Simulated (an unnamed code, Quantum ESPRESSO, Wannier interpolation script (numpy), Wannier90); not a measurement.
# honeycomb GaP sheet capped with Cl on both sides: topological class of the filled bands

Aim: the topological invariants of the filled bands of honeycomb GaP sheet capped with Cl on both sides with spin–orbit coupling.

Program: the unnamed code. Level of theory: PBE, plane waves, spinors with spin–orbit coupling. Results are calculated unless marked as measured.

## (1) The structure

The cell holds 4 atoms: 1 Ga, 1 P and 2 Cl. Its edges and angles: a = 4.019 Å, b = 4.019 Å, c = 17.930 Å, α = 90.0°, β = 90.0°, γ = 120.0°. own sheet built from covalent radii, 13 A of vacuum; start for a relaxation. Vacuum lies along c.

 

## (2) Coarse relaxation

The built sheet is only a guess, so atoms and in-plane cell are relaxed first, cheaply: no spin–orbit coupling and a coarse mesh. The height of the cell is held.

Input file input.yaml:

```yaml
crystal:
  lattice:
    - [4.019224, 0.0, 0.0]
    - [-2.009612, 3.48075, 0.0]
    - [0.0, 0.0, 17.93]
  atoms:
    - { symbol: Ga, position: [0.33333333, 0.66666667, 0.51464027] }
    - { symbol: P, position: [0.66666667, 0.33333333, 0.4811768] }
    - { symbol: Cl, position: [0.33333333, 0.66666667, 0.63957055] }
    - { symbol: Cl, position: [0.66666667, 0.33333333, 0.36461238] }
kpoints:
  mp_grid: { grid: [5, 5, 1] }
scf:
  occupations: { method: fermi_dirac, width: 0.05 }
  max_iter: 100
hamiltonian:
  xc: pbe
relax:
  adjacent_minimum: "off"
  f_tol: 0.05
  max_steps: 40
  cell: { fix: [c, alpha, beta] }
```

Launch:

```sh
$ dft run input.yaml --threads 4 --pin off --max-ram 10240MiB --backend cpu --events-out ev --progress --plain --runs-dir out
```

Numbers of over 12 decimals in the logs are rounded to 6 here.

Log:

```text
Engine: dft, aarch64-unknown-linux-gnu
Pseudopotentials: kind: paw
Pseudopotential: Ga, paw, valence charge 13, recommended cutoff 420 eV (normal), Ga.paw
Pseudopotential: P, paw, valence charge 5, recommended cutoff 420 eV (normal), P.paw
Pseudopotential: Cl, paw, valence charge 7, recommended cutoff 420 eV (normal), Cl.paw
Functional definition: PBE
  parameter kappa = 0.804
[...]
cell:  # Å, volume = 247.6154 Å³
    - [3.993313, 0, 0]
    - [-1.996657, 3.458311, 0]
    - [0, 0, 17.93]
  atoms:
    - { symbol: Ga, position: [0.333333, 0.666667, 0.519427] }
    - { symbol: P, position: [0.666667, 0.333333, 0.478162] }
    - { symbol: Cl, position: [0.333333, 0.666667, 0.639728] }
    - { symbol: Cl, position: [0.666667, 0.333333, 0.362683] }
[key lines of the parts left out:]
SCF converged after 7 iterations
Free energy (F): -6700.310562 eV
Fermi energy:    -1.811875 eV
P = ⅓ Tr σ = -0.0191 GPa (-0.191 kbar)
```

The job ended after 4.2 s (4 threads of Arm Neoverse V1, shared host; peak memory 0.47 GiB; 13 s of CPU time).

Relaxation path:

```csv
step,energy less that of the first step (eV),largest force component (eV/Å),pressure (GPa),volume (Å³)
1,0.0000,1.5372,-0.28,250.84
2,-0.0700,0.4571,-0.42,245.84
3,-0.0837,0.3220,0.15,247.82
4,-0.0871,0.0408,-0.02,247.62
5*,-0.0870,0.0409,-0.02,247.62
```

Relaxation steps marked * repeat the geometry before them on a plane-wave basis chosen anew for their cell, so energy and pressure can jump there.

Forces are held to the 6 operations that the run works with; a distortion that breaks them can't arise in this run.

```csv
cell as run,before,after,change
a (Å),4.019,3.993,-0.6 %
b (Å),4.019,3.993,-0.6 %
```

The atoms that moved most (Å, along periodic axes as changes of fractional coordinates times the final cell, across vacuum about the mean position):

```csv
atom,dx,dy,dz,length
Ga1,0.000,0.000,0.086,0.086
P2,0.000,0.000,-0.054,0.054
Cl4,0.000,0.000,-0.035,0.035
```

The relaxed structure:

```xyz
4
Lattice="3.9933 0.0000 0.0000 -1.9967 3.4583 0.0000 0.0000 0.0000 17.9300" Properties=species:S:1:pos:R:3
Ga    0.0000    2.3055    9.3133
P     1.9967    1.1528    8.5734
Cl    0.0000    2.3055   11.4703
Cl    1.9967    1.1528    6.5029
```

## (3) Relaxation

A finer mesh and a tighter force limit carry the relaxation on; a new start also renews the basis for the changed cell.

Input file input.yaml:

```yaml
crystal:
  lattice:
    - [3.9933134929, 0.0, 0.0]
    - [-1.9966567465, 3.4583109302, 0.0]
    - [0.0, 0.0, 17.93]
  atoms:
    - { symbol: Ga, position: [0.3333333333, 0.6666666667, 0.519427227] }
    - { symbol: P, position: [0.6666666667, 0.3333333333, 0.478162169] }
    - { symbol: Cl, position: [0.3333333333, 0.6666666667, 0.6397278174] }
    - { symbol: Cl, position: [0.6666666667, 0.3333333333, 0.3626827865] }
kpoints:
  mp_grid: { grid: [7, 7, 1] }
scf:
  occupations: { method: fermi_dirac, width: 0.05 }
  max_iter: 100
hamiltonian:
  xc: pbe
relax:
  adjacent_minimum: "off"
  f_tol: 0.01
  max_steps: 60
  cell: { fix: [c, alpha, beta] }
```

Log:

```text
[...]
Crystal: 4 atoms, lattice volume = 247.615 Å³
Basis set: ecut = 420 eV, 4907 PW (Γ), exchange–correlation on 54×54×240 points (8 copies of the dense FFT grid, shifted against one another)
Bands: 20, of which v1, the nominal top of the filled ones, is band 16 counted from 1 (15 counted from 0)
Symmetry: 6 space group operations
[...]
k-points: 8 of 49 (time reversal used)
[...]
--- Relaxed structure (3 steps of the walk, 3 accepted, 1 SCFs on fresh bases) ---
[...]
cell:  # Å, volume = 247.5098 Å³
    - [3.992461, 2.8861407593235513e-11, 0]
    - [-1.996231, 3.457573, 0]
    - [0, 0, 17.93]
  atoms:
    - { symbol: Ga, position: [0.333333, 0.666667, 0.519490] }
    - { symbol: P, position: [0.666667, 0.333333, 0.478070] }
    - { symbol: Cl, position: [0.333333, 0.666667, 0.639696] }
    - { symbol: Cl, position: [0.666667, 0.333333, 0.362744] }
[key lines of the parts left out:]
SCF converged after 5 iterations
Free energy (F): -6700.327155 eV
Fermi energy:    -1.797519 eV
P = ⅓ Tr σ = 0.0020 GPa (0.020 kbar)
```

It took 3.9 s on 4 threads; peak memory 0.47 GiB; 13 s of CPU time.

Little changed from the start: no atom moved by 0.005 Å and no cell edge by 0.1 %.

## (4) SCF on spinors, the unnamed code

Spin–orbit coupling can change the order of the bands, so the run uses two-component states.

Input file input.yaml:

```yaml
crystal:
  lattice:
    - [3.9924611185, 0.0, 0.0]
    - [-1.9962305593, 3.4575727522, 0.0]
    - [0.0, 0.0, 17.93]
  atoms:
    - { symbol: Ga, position: [0.3333333333, 0.6666666667, 0.5194902252] }
    - { symbol: P, position: [0.6666666667, 0.3333333333, 0.4780695] }
    - { symbol: Cl, position: [0.3333333333, 0.6666666667, 0.6396957997] }
    - { symbol: Cl, position: [0.6666666667, 0.3333333333, 0.3627444749] }
kpoints:
  mp_grid: { grid: [6, 6, 1] }
  band_path:
    path:
      - [0.0, 0.0, 0.0]
      - [0.5, 0.0, 0.0]
      - [0.3333333333, 0.3333333333, 0.0]
      - [0.0, 0.0, 0.0]
    npoints: 15
scf:
  occupations: { method: fermi_dirac, width: 0.05 }
  n_extra_bands: 12
  max_iter: 120
hamiltonian:
  xc: pbe
magnetization:
  noncollinear: true
  spin_orbit: true
output:
  write_bands: true
  eigenvalues: true
checkpoint:
  write: ck
```

Log:

```text
[...]
non-collinear run that drives no moment, with spin-orbit: no starting moment large enough to seed its density (crystal.atoms[].spin), no starting occupations that ask for one, no magnetisation constraint and no magnetic field, so the semilocal B_xc is pinned to zero
Crystal: 4 atoms, lattice volume = 247.510 Å³
Basis set: ecut = 420 eV, 4907 PW (Γ)
[...]
k-point 0: bands = [... 28 lower, -2.5666, -2.5666, -2.4958, -2.4958, -1.1013, -1.1013, -0.1037, -0.1037, ... 8 higher]
  k-point 1: bands = [... 28 lower, -3.4613, -3.4426, -2.7400, -2.7376, -0.1654, -0.1589, 0.2553, 0.2636, ... 8 higher]
  k-point 2: bands = [... 28 lower, -4.0385, -4.0384, -3.0217, -3.0203, -0.0566, -0.0449, 0.3847, 0.3910, ... 8 higher]
  k-point 6: bands = [... 28 lower, -4.2163, -4.1469, -3.8256, -3.7854, 0.6935, 0.7041, 2.0882, 2.1126, ... 8 higher]
[key lines of the parts left out:]
SCF converged after 10 iterations
Magnetization: |M| = 0.0000 μB,  M = (+0.0000, +0.0000, +0.0000) μB
Free energy (F): -6700.425831 eV
Fermi energy:    -1.792211 eV
```

It took 24 s on 4 threads; peak memory 1.1 GiB.

Read from the output:

```yaml
fermi_energy: -1.792 eV
gap_the_smaller_of_mesh_and_path: 1.394 eV
```

The run, held to time reversal, converged; its Fermi energy lies at -1.79 eV on this program's zero.

## (5) Topological invariants

The run restarts from the converged density, follows the filled states over planes of the zone, and reads parities where the symmetry of the state allows it.

input.yaml, the sections that differ from step 4:

```yaml
kpoints:
  mp_grid: { grid: [6, 6, 1] }
checkpoint:
  read: ck
output:
  topological_invariants: true
# crystal, scf, hamiltonian, magnetization: as in step 4
```

Log:

```text
[...]
Crystal: 4 atoms, lattice volume = 247.510 Å³
Basis set: ecut = 420 eV, 4907 PW (Γ)
Bands: 44, of which v1, the nominal top of the filled ones, is band 32 counted from 1 (31 counted from 0)
Symmetry: 6 space group operations + 6 with time reversal
[...]
k-points: 7 of 36 (time reversal used)
[...]
--- Topological invariants of the lowest 32 bands, as many as the electrons (of this functional, at the state reached) ---
  two sampled axes: the sheet's index is ν = 0
  bands 32 and 33 are separated throughout the plane, as estimated from the states at the SCF's k-points
  smallest direct gap kept (no minimum is searched for): 1.3944 eV, known to 1.1e-4 eV, at k = (0.0000, 0.0000, 0.0000) in reciprocal vectors
  plane       ν
  k3 = 0      0
[key lines of the parts left out:]
Converged-ψ floor refinement (derivative, response, wavefunction or occupation consumer): ⟨swp⟩=6.9  Hψ=2066  notcnv=0
SCF converged after 3 iterations
Magnetization: |M| = 0.0000 μB,  M = (+0.0000, +0.0000, +0.0000) μB
Free energy (F): -6700.425831 eV
Fermi energy:    -1.792227 eV
```

Run time: 20 s. Hardware: 4 threads; peak memory 1.1 GiB; 75 s of CPU time.

Planes of the zone:

```csv
normal,place,result
b3,centre,ν = 0
```

The Z₂ index is 0: no edge states are protected by time reversal.

## (6) What came out

| Property | Result |
| --- | --- |
| direct gap between filled and empty bands | open |
| Z₂ index of the sheet | 0 |

What this shows: The Z₂ index is 0: no edge states are protected by time reversal.

[Logs and program files are shortened in this print: banners, set-up blocks, solver, clock and traceback lines can be left out without a mark of their own.]

[Logs are printed without paths, hosts, clocks, repeated set-up lines and the standing remarks that a program may print on its own settings, such as how far it seeks lower states.]

[Hosts, paths, dates, database ids (printed as entryN), source tags and the programs' standing remarks are cut or masked in the printed files.]

[Where a cell is said to come from a database of computed structures, the database is the Materials Project.]

[Lattice constants of own cells that a recipe calls measured were typed without a cited source.]

[This study's Quantum ESPRESSO runs used version 7.5.]
